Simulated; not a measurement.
# Magnetoresistance across the layers: Pt(100) / 4 Fe(100) / 4 Pt(100) / 4 Fe(100) / Pt(100), part 3 of 3

Wanted: ballistic GMR of Pt(100) / 4 Fe(100) / 4 Pt(100) / 4 Fe(100) / Pt(100) and its neighbours in thickness.

unnamed code; plane-wave DFT, PBE, PAW files, collinear spin; ballistic transport by layer matching (Landauer), zero bias; PAW set soft_1.

So far. Step 8 (Magnetoresistance, 5-layer spacer): Parallel films pass 0.461 and antiparallel ones 0.245×10¹⁵ S/m², a magnetoresistance of 88 %: one spin passes both films easily only when they are parallel. Step 9 (Coupling energy, 5-layer spacer): The parallel state lies lower, by 9.4 meV per cell.

## Step 10: Parallel, 6-layer spacer, spacer layers 6

The spacer grows to 6 layers, parallel moments first.

This step: plane-wave DFT, PBE, PAW files, collinear spin; ballistic transport by layer matching (Landauer), zero bias; PAW set soft_1.

System of this step: Pt(100) / 4 Fe(100) / 6 Pt(100) / 4 Fe(100) / Pt(100). The cell holds 22 atoms: 14 Pt and 8 Fe. Its edges and angles: a = 2.773 Å, b = 2.773 Å, c = 39.704 Å, α = 90.0°, β = 90.0°, γ = 90.0°. It derives from Pt and Fe. Regions: lead, 8 atoms (8 Pt); films, 14 atoms (8 Fe and 6 Pt). The structure is stacked along c, and the current runs across the ab planes.

input.yaml reads:

```yaml
crystal:
  lattice:
    - [2.7731313745, 0.0, 0.0]
    - [0.0, 2.7731313745, 0.0]
    - [0.0, 0.0, 39.7036959416]
  atoms:
    - { symbol: Pt, position: [0.0, 0.0, 0.0246941746] }
    - { symbol: Pt, position: [0.5, 0.5, 0.0740825238] }
    - { symbol: Pt, position: [0.0, 0.0, 0.123470873] }
    - { symbol: Pt, position: [0.5, 0.5, 0.1728592222] }
    - { symbol: Fe, position: [0.0, 0.0, 0.2168385913], spin: 3.0 }
    - { symbol: Fe, position: [0.5, 0.5, 0.2554089802], spin: 3.0 }
    - { symbol: Fe, position: [0.0, 0.0, 0.293979369], spin: 3.0 }
    - { symbol: Fe, position: [0.5, 0.5, 0.3325497579], spin: 3.0 }
    - { symbol: Pt, position: [0.0, 0.0, 0.376529127] }
    - { symbol: Pt, position: [0.5, 0.5, 0.4259174762] }
    - { symbol: Pt, position: [0.0, 0.0, 0.4753058254] }
    - { symbol: Pt, position: [0.5, 0.5, 0.5246941746] }
    - { symbol: Pt, position: [0.0, 0.0, 0.5740825238] }
    - { symbol: Pt, position: [0.5, 0.5, 0.623470873] }
    - { symbol: Fe, position: [0.0, 0.0, 0.6674502421], spin: 3.0 }
    - { symbol: Fe, position: [0.5, 0.5, 0.706020631], spin: 3.0 }
    - { symbol: Fe, position: [0.0, 0.0, 0.7445910198], spin: 3.0 }
    - { symbol: Fe, position: [0.5, 0.5, 0.7831614087], spin: 3.0 }
    - { symbol: Pt, position: [0.0, 0.0, 0.8271407778] }
    - { symbol: Pt, position: [0.5, 0.5, 0.876529127] }
    - { symbol: Pt, position: [0.0, 0.0, 0.9259174762] }
    - { symbol: Pt, position: [0.5, 0.5, 0.9753058254] }
magnetization:
  spin_polarized: true
kpoints:
  mp_grid: { grid: [15, 15, 1] }
hamiltonian:
  xc: pbe
  pseudopotentials: { kind: paw, paw: { folder: soft_1 } }
scf:
  occupations: { method: fermi_dirac, width: 0.05 }
output:
  transmission:
    leads: [[0, 1]]
    kmesh: [22, 22]
    e_range: [-0.27, 0.27]
    de: 0.036
  write_potential: true
  write_density: true
  volumetric_format: npy
```

Run with:

```bash
$ dft run input.yaml --threads 8 --pin off --max-ram 15360MiB --backend cpu --events-out ev --progress --plain --runs-dir out
```

Numbers of over 12 decimals in the logs are rounded to 6 here.

The program printed:

```text
[...]
Crystal: 22 atoms, lattice volume = 305.332 Å³
Basis set: ecut = 420 eV, 6081 PW (Γ)
Bands: 243, of which v1, the nominal top of the filled ones, is band 190 counted from 1 (189 counted from 0)
Symmetry: 16 space group operations
[...]
k-points: 36 of 225
[...]
Starting moments: Σ|m| = 24 μB on 8 of 22 sites
[...]
points     : 78, standing for a mesh of 22 x 22
[...]
filled         : 17.0 meV over the level at which it is neutral
    channels       : 1.969008e0 up, 1.969008e0 down
[...]
slowest decay  : 0.0264 /Å at (0.4545, 0.4091)
  junction   : crystal 0 to crystal 0, 0.70 to 38.44 Å
    transmission   : 6.923917e-1 up, 1.814074e-1 down
[...]
resistance     : 1.5637e-3 Ω µm² beyond half of each lead's own
[key lines of the parts left out:]
SCF converged after 22 iterations
Magnetization: 22.3666 μB (201.1833 up, 178.8167 down)
Free energy (F): -211190.424188 eV
Fermi energy:    21.719344 eV
```

It took 5.5 min on 8 threads of Intel Xeon at 2.70GHz, shared host; peak memory 5.2 GiB; 33 min of CPU time.

Numbers from this step:

* free energy: -211190.4242 eV
* energy at zero smearing: -211190.3050 eV
* magnetization: 22.37 μB
* absolute magnetization: 23.46 μB
* step of the lead's potential: 18.1 meV
* ballistic conductance of the lead: 2.06e15 S/m²
* estimated errors of the lead's conductance: 0, 7.5, 3.4 % (band edges, k-mesh, distance from neutral)
* lead conductance per cell: 2.049 G₀
* conductance of the junction: 4.45e14 S/m²
* junction conductance per cell: 0.4419 G₀
* estimated errors of the junction's conductance: 0.2, 1.4, 10.8, 238.3, 1 % (energy step, band edges, k-mesh, leads' steps, distance from neutral)
* area resistance that the stack adds (contact term taken off, spin by spin): 1.564 fΩ m²

Per spin. Table of transmission, zone mean by energy, zero at the Fermi level:

```
energy (eV)   T up  T down
     -0.270   1.14   0.168
     -0.234   1.08   0.192
     -0.198  0.963   0.184
     -0.162  0.880   0.194
     -0.126  0.825   0.179
     -0.090  0.755   0.209
     -0.054  0.686   0.188
     -0.018  0.697   0.178
      0.018  0.692   0.181
      0.054  0.661   0.153
      0.090  0.669   0.210
      0.126  0.665   0.234
      0.162  0.659   0.185
      0.198  0.675   0.227
      0.234  0.701   0.220
      0.270  0.678   0.222
```

The conductance of the junction is 4.5e14 S/m², 1.8 times the 2.4e14 S/m² of the last finished run. The estimate from the leads' steps, 238 %, is larger still.

## Step 11: Antiparallel, 6-layer spacer, spacer layers 6, alignment antiparallel

The second film's moments are reversed.

input.yaml, as its differences from that of step 10:

```diff
@@ -20,6 +20,6 @@
     - { symbol: Pt, position: [0.5, 0.5, 0.623470873] }
-    - { symbol: Fe, position: [0.0, 0.0, 0.6674502421], spin: 3.0 }
-    - { symbol: Fe, position: [0.5, 0.5, 0.706020631], spin: 3.0 }
-    - { symbol: Fe, position: [0.0, 0.0, 0.7445910198], spin: 3.0 }
-    - { symbol: Fe, position: [0.5, 0.5, 0.7831614087], spin: 3.0 }
+    - { symbol: Fe, position: [0.0, 0.0, 0.6674502421], spin: -3.0 }
+    - { symbol: Fe, position: [0.5, 0.5, 0.706020631], spin: -3.0 }
+    - { symbol: Fe, position: [0.0, 0.0, 0.7445910198], spin: -3.0 }
+    - { symbol: Fe, position: [0.5, 0.5, 0.7831614087], spin: -3.0 }
     - { symbol: Pt, position: [0.0, 0.0, 0.8271407778] }
```

The program printed:

```text
[...]
Crystal: 22 atoms, lattice volume = 305.332 Å³
Basis set: ecut = 420 eV, 6081 PW (Γ)
Bands: 243, of which v1, the nominal top of the filled ones, is band 190 counted from 1 (189 counted from 0)
Symmetry: 8 space group operations
[...]
k-points: 36 of 225
[...]
Starting moments: Σ|m| = 24 μB on 8 of 22 sites
[...]
points     : 78, standing for a mesh of 22 x 22
[...]
filled         : 13.6 meV over the level at which it is neutral
    channels       : 1.969008e0 up, 1.969008e0 down
[...]
slowest decay  : 0.0261 /Å at (0.4545, 0.4091)
  junction   : crystal 0 to crystal 0, 0.70 to 38.44 Å
    transmission   : 2.395884e-1 up, 2.395955e-1 down
[...]
resistance     : 3.4628e-3 Ω µm² beyond half of each lead's own
[key lines of the parts left out:]
SCF converged after 22 iterations
Magnetization: -0.0000 μB (190.0000 up, 190.0000 down)
Free energy (F): -211190.428459 eV
Fermi energy:    21.718990 eV
```

Run time: 7.8 min. Hardware: 8 threads; peak memory 5.4 GiB.

This step gave:

| Quantity | Value |
| --- | --- |
| free energy | -211190.4285 eV |
| energy at zero smearing | -211190.3115 eV |
| absolute magnetization | 23.45 μB |
| step of the lead's potential | 16.6 meV |
| ballistic conductance of the lead | 2.08e15 S/m² |
| estimated errors of the lead's conductance | 0, 7.4, 2.7 % (band edges, k-mesh, distance from neutral) |
| lead conductance per cell | 2.063 G₀ |
| conductance of the junction | 2.54e14 S/m² |
| junction conductance per cell | 0.2517 G₀ |
| estimated errors of the junction's conductance | 0.1, 0.2, 10.8, 32.3, 1.5 % (energy step, band edges, k-mesh, leads' steps, distance from neutral) |
| area resistance that the stack adds (contact term taken off, spin by spin) | 3.463 fΩ m² |

Per spin. Table of transmission, zone mean by energy, zero at the Fermi level:

```
energy (eV)   T up  T down
     -0.270  0.199   0.198
     -0.234  0.222   0.223
     -0.198  0.221   0.221
     -0.162  0.263   0.263
     -0.126  0.266   0.266
     -0.090  0.307   0.307
     -0.054  0.278   0.277
     -0.018  0.239   0.239
      0.018  0.240   0.240
      0.054  0.246   0.246
      0.090  0.257   0.257
      0.126  0.264   0.264
      0.162  0.245   0.246
      0.198  0.253   0.253
      0.234  0.237   0.237
      0.270  0.229   0.229
```

The conductance of the junction is 2.5e14 S/m², 43 % under the 4.5e14 S/m² of the last finished run.

## Step 12: Cost and result by level

Times are for 8 threads of Intel Xeon at 2.70GHz, shared host. The series side by side:

```csv
no.,spacer layers,alignment,conductance of the junction (S/m²),magnetization (μB),time,memory (GiB)
1,4,parallel,4.88e14,22.23,4.3 min,4.4
2,4,antiparallel,2.48e14,-2.19e-6,5.7 min,4.6
3,5,parallel,4.61e14,22.18,5.8 min,5.2
4,5,antiparallel,2.45e14,-3.23e-6,7.5 min,5.5
5,6,parallel,4.45e14,22.37,5.5 min,5.2
6,6,antiparallel,2.54e14,-6.67e-8,7.8 min,5.4
```

## Step 13: Magnetoresistance, 6-layer spacer

This step: plane-wave DFT, PBE, PAW files, collinear spin; ballistic transport by layer matching (Landauer), zero bias; (parallel - antiparallel) / antiparallel conductance; PAW set soft_1.

This step gave:

| Quantity | Value |
| --- | --- |
| parallel | 4.45e14 |
| antiparallel | 2.54e14 |
| magnetoresistance | 75.58 % |

Parallel films pass 0.445 and antiparallel ones 0.254×10¹⁵ S/m², a magnetoresistance of 76 %: one spin passes both films easily only when they are parallel.

## Step 14: Coupling energy, 6-layer spacer

This step: plane-wave DFT, PBE, PAW files, collinear spin; ballistic transport by layer matching (Landauer), zero bias; (E parallel - E antiparallel) / 2A, printed in mJ/m^2; PAW set soft_1.

This step gave:

```yaml
e_parallel_less_e_antiparallel: 0.006572 eV
coupling_of_the_two_films: 6.846 mJ/m²
```

The antiparallel state lies lower, by 6.6 meV per cell.

## Step 15: Magnetoresistance against the spacer

This step: plane-wave DFT, PBE, PAW files, collinear spin; ballistic transport by layer matching (Landauer), zero bias; against the spacer's thickness; PAW set soft_1.

Table of magnetoresistance by spacer:

```csv
spacer (layers),magnetoresistance (%)
4.000,96.4
5.000,88.5
6.000,75.6
```

## Step 16: Coupling against the spacer

Table of coupling of the two films by spacer:

```csv
spacer (layers),coupling of the two films (mJ/m²)
4.000,-1.65
5.000,-9.75
6.000,6.85
```

## Step 17: What came out

| Item | Value |
| --- | --- |
| magnetoresistance, 4 spacer layers | 96.4 % |
| magnetoresistance, 5 spacer layers | 88.5 % |
| magnetoresistance, 6 spacer layers | 75.6 % |
| E parallel less E antiparallel, 4 spacer layers | -1.58 meV |
| E parallel less E antiparallel, 5 spacer layers | -9.36 meV |
| E parallel less E antiparallel, 6 spacer layers | 6.57 meV |

What this shows: The ballistic magnetoresistance lies between 76 and 96 % over these spacers. The energy difference changes sign 1 time along the series. Oscillations are known from such multilayers, but so few spacers, one k-point along the stack and the coupling across the lead don't show one. The cell repeats, so the films also couple across the lead, and with one k-point along the stack and this mesh differences under about 1 meV aren't converged. Interfaces are ideal and not relaxed. Spin-orbit coupling is left out, which matters for Pt. One magnetic start was tried for each arrangement, and the two spins conduct in parallel without mixing. The program's error estimates for the conductances, leads' steps apart, run from 8.2 to 11 %. The program's estimate of the error from the leads' steps alone runs to 2723 %, although the steps are small; only longer leads would test it. Fe(100) is compressed by 3.3 % in plane to fit Pt(100), at its own atomic volume.

[Logs are printed without paths, hosts, clocks, repeated set-up lines and the standing remarks that a program may print on its own settings, such as how far it seeks lower states.]

[Hosts, paths, dates, database ids (printed as entryN), source tags and the programs' standing remarks are cut or masked in the printed files.]
